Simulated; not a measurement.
**Simulated STM of Pt(100)-c(2x2)-Na, hollow site**

What would an STM show on Pt(100)-c(2x2)-Na, hollow site at several biases?

Calculated with an electronic-structure code; plane-wave DFT, PBE-D3(BJ), built-in PAW, in the first sound run; inputs show where later runs differ.

## 1. Starting point

The cell holds 9 atoms: 8 Pt and 1 Na. Its edges and angles: a = 3.920 Å, b = 3.920 Å, c = 25.256 Å, α = 90.0°, β = 90.0°, γ = 90.0°. Vacuum lies along c.

## 2. Relaxing the slab

The structure is relaxed first, because levels and dipoles at a surface follow the positions of the outer atoms.

The input, input.yaml:

```yaml
crystal:
  lattice:
    - [3.92, 0.0, 0.0]
    - [0.0, 3.92, 0.0]
    - [0.0, 0.0, 25.2556296008]
  atoms:
    - { symbol: Pt, position: [0.0, 0.5, 0.3365586261] }
    - { symbol: Pt, position: [0.5, 0.0, 0.3365586261] }
    - { symbol: Pt, position: [0.0, 0.0, 0.4141650858] }
    - { symbol: Pt, position: [0.5, 0.5, 0.4141650858] }
    - { symbol: Pt, position: [0.0, 0.5, 0.4917715454] }
    - { symbol: Pt, position: [0.5, 0.0, 0.4917715454] }
    - { symbol: Pt, position: [0.0, 0.0, 0.5693780051] }
    - { symbol: Pt, position: [0.5, 0.5, 0.5693780051] }
    - { symbol: Na, position: [0.5, 0.0, 0.6634413739] }
kpoints:
  mp_grid: { grid: [7, 7, 1] }
hamiltonian:
  xc: pbe
  dispersion: d3bj
scf:
  occupations: { method: fermi_dirac, width: 0.1 }
  convergence: { dr2_threshold: 1.0e-08 }
efield:
  axis: 3
  dipole_correction: true
  ramp_position: 0.97
  ramp_width: 0.06
relax:
  f_tol: 0.015
  max_steps: 90
  constraints: [{ sites: [0, 1, 2, 3] }]
output:
  write_potential: true
  write_density: true
  volumetric_format: npy
```

Launch:

```console
dft run input.yaml --threads 4 --pin off --max-ram 6144MiB --backend cpu --events-out ev --progress --plain --runs-dir out
```

Numbers of over 12 decimals in the logs are rounded to 6 here.

Output:

```text
Engine: dft, aarch64-unknown-linux-gnu
Pseudopotentials: kind: paw
Pseudopotential: Pt, paw, valence charge 18, recommended cutoff 420 eV (normal), Pt.paw
Pseudopotential: Na, paw, valence charge 9, recommended cutoff 420 eV (normal), Na.paw
Functional definition: PBE
  parameter kappa = 0.804
  parameter beta = 0.066725
  exchange = pbe_x(kappa = kappa, mu = beta*pi^2/3)
  correlation = pbe_c(beta = beta)
Crystal: 9 atoms, lattice volume = 388.088 Å³
Basis set: ecut = 420 eV, 7645 PW (Γ), exchange–correlation on 54×54×360 points (8 copies of the dense FFT grid, shifted against one another)
Bands: 92, of which v1, the nominal top of the filled ones, is band 77 counted from 1 (76 counted from 0)
Symmetry: 8 space group operations
Space group: P4mm (ITA 99), of the structure as read, at distance tolerance 7.3e-5 Å
k-points: 10 of 49
Non-local potential: Pt, projectors of the file, l = 0: 3, l = 1: 2, l = 2: 2, l = 3: 1
Non-local potential: Na, projectors of the file, l = 0: 3, l = 1: 2, l = 2: 1
PAW form: soft (Blöchl's): semilocal exchange-correlation on the pseudo side does not see the compensation charge
PAW one-centre angular grid: Pt, 590 points (default); XC on 64 Gauss nodes
PAW one-centre angular grid: Na, 110 points (default); XC on 64 Gauss nodes
Initial density: superposition of atomic densities (neutral atoms: chi_scale 0, normalization atom), corrected by the library's trained network
Initial wavefunctions: pseudopotential atomic-orbital guess
Functional: x = pbe(κ = 0.804, μ = 0.219515), c = pbe(β = 0.066725)
SCF iter   1: F=—  HF=-101673.322510 eV  |F-HF|=—  |Δ(HF+E_count)|=         —  Δρ=9.76e-3  dr2=4.18e0  ethr=1.77e-3  p=0.276 e·Å  D=1.29e-1 V/Å  ΔV_dip=-3.25 eV  dr2_dipole=6.46e-1  V_vac-E_F(+/−)=1.94/5.19 eV  ⟨swp⟩=7.6  Hψ=3752  notcnv=0  defer=16
efield: sawtooth ramp at fractional position 0.9700 (set: `efield.ramp_position`, or a place that a band, a saddle search or an elastic batch's reference lends), width 0.0600; the density the first Hamiltonian is built on has a dipole p = 0.276 e·Å; the dipole correction subtracts the counter field D = 1.29e-1 V/Å, which shifts the + side's vacuum level by -3.25 eV against the − side's; the planar-averaged density in the ramp window peaks in size at 1.4e-5 e/Å³
preconditioner: auto → LDOS  [metal: Δε(μ)=0.037 eV  Ē_g=7.858 eV  σ=0.100 eV  W_gap=0.09  n_scr=90 (ndim 8)  ℏωp=17.6 eV  f_vac=0.590  D(μ)=14.36/eV (n_scr^D=132)  β→1.0]
SCF iter   2: F=—  HF=-101673.255768 eV  |F-HF|=—  |Δ(HF+E_count)|=   6.67e-2  Δρ=3.33e-3  dr2=2.04e-1  ethr=1.77e-3  p=0.298 e·Å  D=1.39e-1 V/Å  ΔV_dip=-3.51 eV  dr2_dipole=2.58e-2  V_vac-E_F(+/−)=2.13/5.64 eV  ⟨swp⟩=2.0  Hψ=1134  notcnv=0  defer=32
SCF iter   3: F=—  HF=-101673.258317 eV  |F-HF|=—  |Δ(HF+E_count)|=   2.55e-3  Δρ=1.88e-3  dr2=7.22e-2  ethr=1.33e-4  p=0.288 e·Å  D=1.34e-1 V/Å  ΔV_dip=-3.39 eV  dr2_dipole=6.90e-4  V_vac-E_F(+/−)=2.19/5.57 eV  ⟨swp⟩=2.0  Hψ=1366  notcnv=0  defer=32
SCF iter   4: F=—  HF=-101673.250321 eV  |F-HF|=—  |Δ(HF+E_count)|=   8.00e-3  Δρ=5.96e-4  dr2=5.15e-3  ethr=4.72e-5  p=0.294 e·Å  D=1.37e-1 V/Å  ΔV_dip=-3.46 eV  dr2_dipole=4.88e-4  V_vac-E_F(+/−)=2.20/5.66 eV  ⟨swp⟩=2.0  Hψ=1356  notcnv=0  defer=32
SCF iter   5: F=—  HF=-101673.250152 eV  |F-HF|=—  |Δ(HF+E_count)|=   1.69e-4  Δρ=2.99e-4  dr2=2.00e-3  ethr=3.37e-6  p=0.292 e·Å  D=1.36e-1 V/Å  ΔV_dip=-3.44 eV  dr2_dipole=8.64e-5  V_vac-E_F(+/−)=2.22/5.66 eV  ⟨swp⟩=2.3  Hψ=1397  notcnv=0  defer=32
SCF iter   6: F=—  HF=-101673.250038 eV  |F-HF|=—  |Δ(HF+E_count)|=   1.14e-4  Δρ=1.14e-4  dr2=3.76e-4  ethr=1.31e-6  p=0.292 e·Å  D=1.36e-1 V/Å  ΔV_dip=-3.43 eV  dr2_dipole=6.58e-6  V_vac-E_F(+/−)=2.23/5.66 eV  ⟨swp⟩=1.4  Hψ=920  notcnv=0  defer=32
SCF iter   7: F=—  HF=-101673.250029 eV  |F-HF|=—  |Δ(HF+E_count)|=   8.55e-6  Δρ=3.40e-5  dr2=8.53e-6  ethr=2.46e-7  p=0.292 e·Å  D=1.36e-1 V/Å  ΔV_dip=-3.43 eV  dr2_dipole=6.59e-7  V_vac-E_F(+/−)=2.24/5.67 eV  ⟨swp⟩=2.0  Hψ=1180  notcnv=0  defer=32
SCF iter   8: F=—  HF=-101673.249113 eV  |F-HF|=—  |Δ(HF+E_count)|=   9.16e-4  Δρ=1.13e-5  dr2=1.03e-6  ethr=5.58e-9  p=0.291 e·Å  D=1.36e-1 V/Å  ΔV_dip=-3.43 eV  dr2_dipole=1.26e-7  V_vac-E_F(+/−)=2.24/5.67 eV  ⟨swp⟩=2.6  Hψ=1444  notcnv=0  defer=32
SCF iter   9: F=—  HF=-101673.249114 eV  |F-HF|=—  |Δ(HF+E_count)|=   3.68e-7  Δρ=5.42e-6  dr2=5.04e-7  ethr=6.75e-10  p=0.291 e·Å  D=1.36e-1 V/Å  ΔV_dip=-3.43 eV  dr2_dipole=4.22e-10  V_vac-E_F(+/−)=2.24/5.67 eV  ⟨swp⟩=3.1  Hψ=1549  notcnv=0  defer=32
SCF iter  10: F=—  HF=-101673.249114 eV  |F-HF|=—  |Δ(HF+E_count)|=   1.52e-8  Δρ=3.13e-6  dr2=9.36e-8  ethr=3.30e-10  p=0.291 e·Å  D=1.36e-1 V/Å  ΔV_dip=-3.43 eV  dr2_dipole=6.79e-9  V_vac-E_F(+/−)=2.24/5.67 eV  ⟨swp⟩=2.1  Hψ=1307  notcnv=0  defer=32
SCF iter  11: F=—  HF=-101673.249114 eV  |F-HF|=—  |Δ(HF+E_count)|=   3.99e-8  Δρ=1.06e-6  dr2=1.87e-8  ethr=6.12e-11  p=0.291 e·Å  D=1.36e-1 V/Å  ΔV_dip=-3.43 eV  dr2_dipole=4.58e-9  V_vac-E_F(+/−)=2.24/5.67 eV  ⟨swp⟩=2.6  Hψ=1371  notcnv=0  defer=32
SCF iter  12: F=-101673.249114 eV  HF=-101673.249114 eV  |F-HF|=2.85e-9  |Δ(HF+E_count)|=   9.18e-9  Δρ=5.08e-7  dr2=4.39e-9  ethr=6.54e-12  p=0.291 e·Å  D=1.36e-1 V/Å  ΔV_dip=-3.43 eV  dr2_dipole=1.16e-9  V_vac-E_F(+/−)=2.24/5.67 eV  ⟨swp⟩=9.3  Hψ=5987  notcnv=0
SCF 1 converged in 12 iterations: F = -101673.249114 eV  dr2 = 4.39e-9
  greatest PAW one-centre occupation: 1.000 electrons in one spin orbital (limit 2), on the Pt atom at site 4 (counted from 0), in its partial waves of l = 0
relax step   1: F+E_penalty+E_count = -101673.24911389 eV  Δ(F+E_penalty+E_count) = +0.000e0 eV  max|allowed force component| = 5.921e-1 eV/Å  Δτ_max = 0.0000 Å  (12 SCF iters, accepted)
Initial density: handed on by an earlier stage of this run
Initial wavefunctions: those handed on with the density
iter 1 solved again at ethr=1.02e-4 eV; its pass at ethr=3.10e-3 eV (dr2=1.56e-1 eV) is discarded
SCF iter   1: F=—  HF=-101673.316701 eV  |F-HF|=—  |Δ(HF+E_count)|=         —  Δρ=2.23e-3  dr2=1.76e-1  ethr=1.02e-4  p=0.291 e·Å  D=1.36e-1 V/Å  ΔV_dip=-3.43 eV  dr2_dipole=2.80e-2  V_vac-E_F(+/−)=2.26/5.68 eV  ⟨swp⟩=1.2  Hψ=2683  notcnv=0  defer=34
[...]
SCF iter  10: F=—  HF=-101673.321970 eV  |F-HF|=—  |Δ(HF+E_count)|=   1.81e-8  Δρ=1.57e-6  dr2=3.00e-8  ethr=4.48e-11  p=0.316 e·Å  D=1.47e-1 V/Å  ΔV_dip=-3.72 eV  dr2_dipole=7.27e-10  V_vac-E_F(+/−)=1.95/5.66 eV  ⟨swp⟩=2.1  Hψ=1305  notcnv=0  defer=34
SCF iter  11: F=-101673.321970 eV  HF=-101673.321970 eV  |F-HF|=1.35e-9  |Δ(HF+E_count)|=   1.10e-8  Δρ=8.18e-7  dr2=6.29e-9  ethr=6.54e-12  p=0.316 e·Å  D=1.47e-1 V/Å  ΔV_dip=-3.72 eV  dr2_dipole=5.34e-11  V_vac-E_F(+/−)=1.95/5.66 eV  ⟨swp⟩=8.0  Hψ=6363  notcnv=0
SCF 3 converged in 11 iterations: F = -101673.321970 eV  dr2 = 6.29e-9
relax step   3: F+E_penalty+E_count = -101673.32196956 eV  Δ(F+E_penalty+E_count) = -1.148e-2 eV  max|allowed force component| = 1.558e-1 eV/Å  Δτ_max = 0.1655 Å  (11 SCF iters, accepted)
[...]
relax step   4: F+E_penalty+E_count = -101673.32678022 eV  Δ(F+E_penalty+E_count) = -4.811e-3 eV  max|allowed force component| = 1.625e-2 eV/Å  Δτ_max = 0.0663 Å  (10 SCF iters, accepted)
SCF iter   1: F=—  HF=-101673.327847 eV  |F-HF|=—  |Δ(HF+E_count)|=         —  Δρ=1.72e-4  dr2=2.45e-4  ethr=3.41e-6  p=0.313 e·Å  D=1.46e-1 V/Å  ΔV_dip=-3.69 eV  dr2_dipole=3.69e-6  V_vac-E_F(+/−)=1.98/5.67 eV  ⟨swp⟩=2.1  Hψ=1639  notcnv=0  defer=31
efield: sawtooth ramp at fractional position 0.9700 (set: `efield.ramp_position`, or a place that a band, a saddle search or an elastic batch's reference lends), width 0.0600; the density the first Hamiltonian is built on has a dipole p = 0.313 e·Å; the dipole correction subtracts the counter field D = 1.46e-1 V/Å, which shifts the + side's vacuum level by -3.69 eV against the − side's; the planar-averaged density in the ramp window peaks in size at 4.3e-6 e/Å³
preconditioner: auto → LDOS  [metal: Δε(μ)=0.041 eV  Ē_g=7.919 eV  σ=0.100 eV  W_gap=0.10  n_scr=90 (ndim 8)  ℏωp=17.6 eV  f_vac=0.594  D(μ)=14.47/eV (n_scr^D=132)  β→1.0]
SCF iter   2: F=—  HF=-101673.327843 eV  |F-HF|=—  |Δ(HF+E_count)|=   3.60e-6  Δρ=9.92e-5  dr2=6.73e-5  ethr=1.60e-7  p=0.313 e·Å  D=1.46e-1 V/Å  ΔV_dip=-3.69 eV  dr2_dipole=2.33e-8  V_vac-E_F(+/−)=1.98/5.67 eV  ⟨swp⟩=2.0  Hψ=1562  notcnv=0  defer=31
SCF iter   3: F=—  HF=-101673.327829 eV  |F-HF|=—  |Δ(HF+E_count)|=   1.40e-5  Δρ=3.89e-5  dr2=3.82e-5  ethr=4.40e-8  p=0.313 e·Å  D=1.46e-1 V/Å  ΔV_dip=-3.69 eV  dr2_dipole=4.26e-6  V_vac-E_F(+/−)=1.98/5.67 eV  ⟨swp⟩=2.4  Hψ=1468  notcnv=0  defer=31
SCF iter   4: F=—  HF=-101673.327816 eV  |F-HF|=—  |Δ(HF+E_count)|=   1.26e-5  Δρ=2.24e-5  dr2=1.19e-5  ethr=2.50e-8  p=0.313 e·Å  D=1.46e-1 V/Å  ΔV_dip=-3.69 eV  dr2_dipole=1.34e-6  V_vac-E_F(+/−)=1.98/5.67 eV  ⟨swp⟩=2.0  Hψ=1093  notcnv=0  defer=31
SCF iter   5: F=—  HF=-101673.326851 eV  |F-HF|=—  |Δ(HF+E_count)|=   9.65e-4  Δρ=8.69e-6  dr2=2.27e-6  ethr=7.80e-9  p=0.313 e·Å  D=1.46e-1 V/Å  ΔV_dip=-3.69 eV  dr2_dipole=1.16e-7  V_vac-E_F(+/−)=1.98/5.67 eV  ⟨swp⟩=2.0  Hψ=1240  notcnv=0  defer=31
SCF iter   6: F=—  HF=-101673.326851 eV  |F-HF|=—  |Δ(HF+E_count)|=   3.93e-8  Δρ=3.30e-6  dr2=2.77e-7  ethr=1.48e-9  p=0.313 e·Å  D=1.46e-1 V/Å  ΔV_dip=-3.69 eV  dr2_dipole=1.15e-10  V_vac-E_F(+/−)=1.98/5.67 eV  ⟨swp⟩=2.0  Hψ=1246  notcnv=0  defer=31
SCF iter   7: F=—  HF=-101673.326851 eV  |F-HF|=—  |Δ(HF+E_count)|=   2.13e-8  Δρ=1.41e-6  dr2=4.12e-8  ethr=1.81e-10  p=0.313 e·Å  D=1.46e-1 V/Å  ΔV_dip=-3.69 eV  dr2_dipole=6.16e-9  V_vac-E_F(+/−)=1.98/5.67 eV  ⟨swp⟩=1.6  Hψ=973  notcnv=0  defer=31
SCF iter   8: F=-101673.326851 eV  HF=-101673.326851 eV  |F-HF|=8.73e-10  |Δ(HF+E_count)|=   1.21e-8  Δρ=4.84e-7  dr2=2.37e-9  ethr=6.54e-12  p=0.313 e·Å  D=1.46e-1 V/Å  ΔV_dip=-3.69 eV  dr2_dipole=6.01e-10  V_vac-E_F(+/−)=1.98/5.67 eV  ⟨swp⟩=9.4  Hψ=5991  notcnv=0
SCF 5 converged in 8 iterations: F = -101673.326851 eV  dr2 = 2.37e-9
relax step   5: F+E_penalty+E_count = -101673.32685126 eV  Δ(F+E_penalty+E_count) = -7.103e-5 eV  max|allowed force component| = 7.356e-4 eV/Å  Δτ_max = 0.0072 Å  (8 SCF iters, accepted)
NSCF: frozen V_eff on 10 k-points
the band table was solved once a step of the walk had ended and its energy, with any forces and stress, was formed, with the checks that follow a solve (4602 applications of the Hamiltonian). They found nothing against the state; the energy, forces and stress were not computed again (output.eigenvalues in the input reference)
WARN: The output density's exchange-correlation potential varies sharply where the density is thin. Do not read a vacuum level from v_tot or v_xc, or from such a field of the output density. On a cell that repeats whose density bears no net charge and no dipole along the vacuum's axis use v_es (v_loc + v_h of the components); under efield.dipole_correction with no amplitude use v_es + v_field, which holds any externa [...]
SCF converged after 8 iterations
Free energy (F): -101673.326851 eV
Harris-Foulkes:  -101673.326851 eV  (|F-HF|=8.73e-10)
Internal energy: -101672.871141 eV  (E = F + TS)
E sigma→0 (E₀):  -101673.098996 eV
Entropy (-TS):   -0.455710 eV (-50.634 meV/atom)
Fermi energy:    5.044533 eV
Dipole field:    D = 0.146068 V/Å  (p = 0.313274 e·Å, saw-weighted, corrected)
Work function:   Φ+ = 1.9777 eV   Φ− = 5.6668 eV
Levels:          The Fermi level and band energies are counted from a zero that moves with the ramp; work functions are not
--- Per-component energies (eV) ---
  E_band       = -3820.744148
  E_kinetic    = 5218.697482
  E_local      = -268546.752061  (includes V_loc(G=0)·N_el)
  E_nonlocal   = 1716.116678
  E_hartree    = 131294.081666
  E_xc         = -2129.442827
  E_vxc        = -2467.420708  (∫ρ·V_xc dr)
  E_paw        = -75895.936337  (= ΣΔE_a)
  E_vpaw       = -2349.341804  (= ΣTr[D̂ρ^β])
  E_aug_tail   = 0.001582  (compensation charges beyond the density's cutoff)
  E_efield     = 0.022880  (sawtooth field / dipole correction)
  E_vefield    = 19.798814  (∫n·V_field dr)
  E_ewald      = 106675.109816
  E_disp       = -4.770020  (pairwise vdW)
  E_smearing   = -0.455710  (= −TS)
  E_closure    = -0.000000  (closes the sum)
  Σ components = -101673.326851   (vs F -101673.326851, Δ=0.00e0)
--- Forces (eV/Å), atoms counted from 1 ---
  atom   1  Pt     0.00000000     0.00000000     0.10812676
  atom   2  Pt    -0.00000000     0.00000000     0.12451799
  atom   3  Pt    -0.00000000     0.00000000    -0.11603937
  atom   4  Pt     0.00000000     0.00000000    -0.11603937
  atom   5  Pt     0.00000000     0.00000000    -0.00041831
  atom   6  Pt     0.00000000     0.00000000    -0.00073565
  atom   7  Pt     0.00000000     0.00000000     0.00048801
  atom   8  Pt     0.00000000     0.00000000     0.00048801
  atom   9  Na    -0.00000000     0.00000000    -0.00036355
  max |Σ_I F_I| component: 2.45e-5 eV/Å
--- Band table (eV; the first three rows and the last of 10) ---
  k-point 0: bands = [... 73 lower, 5.1819, 5.2860, 5.2860, 5.5494, 5.5701, 5.5786, 6.0935, 6.1585, ... 11 higher]
  k-point 1: bands = [... 73 lower, 4.8560, 4.9457, 5.2016, 5.2659, 5.2683, 5.5635, 5.7336, 6.0921, ... 11 higher]
  k-point 2: bands = [... 73 lower, 4.4184, 4.4835, 4.7405, 4.9807, 5.1199, 5.2200, 5.2429, 5.8949, ... 11 higher]
  k-point 9: bands = [... 73 lower, 4.7972, 4.8666, 5.0078, 5.0606, 5.6175, 6.1800, 6.4446, 6.5398, ... 11 higher]
--- Relaxed structure (5 steps of the walk, 5 accepted, 0 SCFs on fresh bases) ---
  F+E_penalty+E_count = -101673.32685126 eV   max|allowed force component| = 7.356e-4 eV/Å
  atoms:
    - { symbol: Pt, position: [0.0, 0.5, 0.3365586261] }
    - { symbol: Pt, position: [0.5, 0.0, 0.3365586261] }
    - { symbol: Pt, position: [0.0, 0.0, 0.4141650858] }
    - { symbol: Pt, position: [0.5, 0.5, 0.4141650858] }
    - { symbol: Pt, position: [0, 0.5, 0.492210] }
    - { symbol: Pt, position: [0.5, 0.0, 0.491767] }
    - { symbol: Pt, position: [0, 0.0, 0.569897] }
    - { symbol: Pt, position: [0.5, 0.5, 0.569897] }
    - { symbol: Na, position: [0.5, 0.0, 0.654618] }
```

The job ended after 85 s (4 threads of Arm Neoverse N1, shared host; peak memory 1.1 GiB; 5.5 min of CPU time).

The steps of the relaxation:

| step | energy less that of the first step (eV) | largest force component (eV/Å) |
| --- | --- | --- |
| 1 | 0.0000 | 0.5921 |
| 2 | -0.0614 | 0.3021 |
| 3 | -0.0729 | 0.1558 |
| 4 | -0.0777 | 0.0163 |
| 5 | -0.0777 | 0.0007 |

The run keeps the 8 symmetry operations that it works with, so distortions that break them were not tested.

The atoms that moved most (Å):

| atom | dx | dy | dz | length |
| --- | --- | --- | --- | --- |
| Na9 | 0.000 | 0.000 | -0.223 | 0.223 |
| Pt7 | 0.000 | 0.000 | 0.013 | 0.013 |
| Pt8 | 0.000 | 0.000 | 0.013 | 0.013 |
| Pt5 | 0.000 | 0.000 | 0.011 | 0.011 |

Numbers from this step:

* energy at zero smearing: -101673.0990 eV
* work function, upper face: 1.978 eV
* work function, lower face: 5.667 eV
* dipole along the normal: 0.3133 e·Å
* step between the vacuum levels: -3.689 eV

The relaxation took 5 steps and lowered the energy by 0.078 eV; the largest force on the free atoms ends at 7.4e-4 eV/Å.

The work function of the upper face is 1.98 eV.

(Continued in part 2 of 3.)

[Logs are printed without paths, hosts, clocks, repeated set-up lines and the standing remarks that a program may print on its own settings, such as how far it seeks lower states.]

[Hosts, paths, dates, database ids (printed as entryN), source tags and the programs' standing remarks are cut or masked in the printed files.]
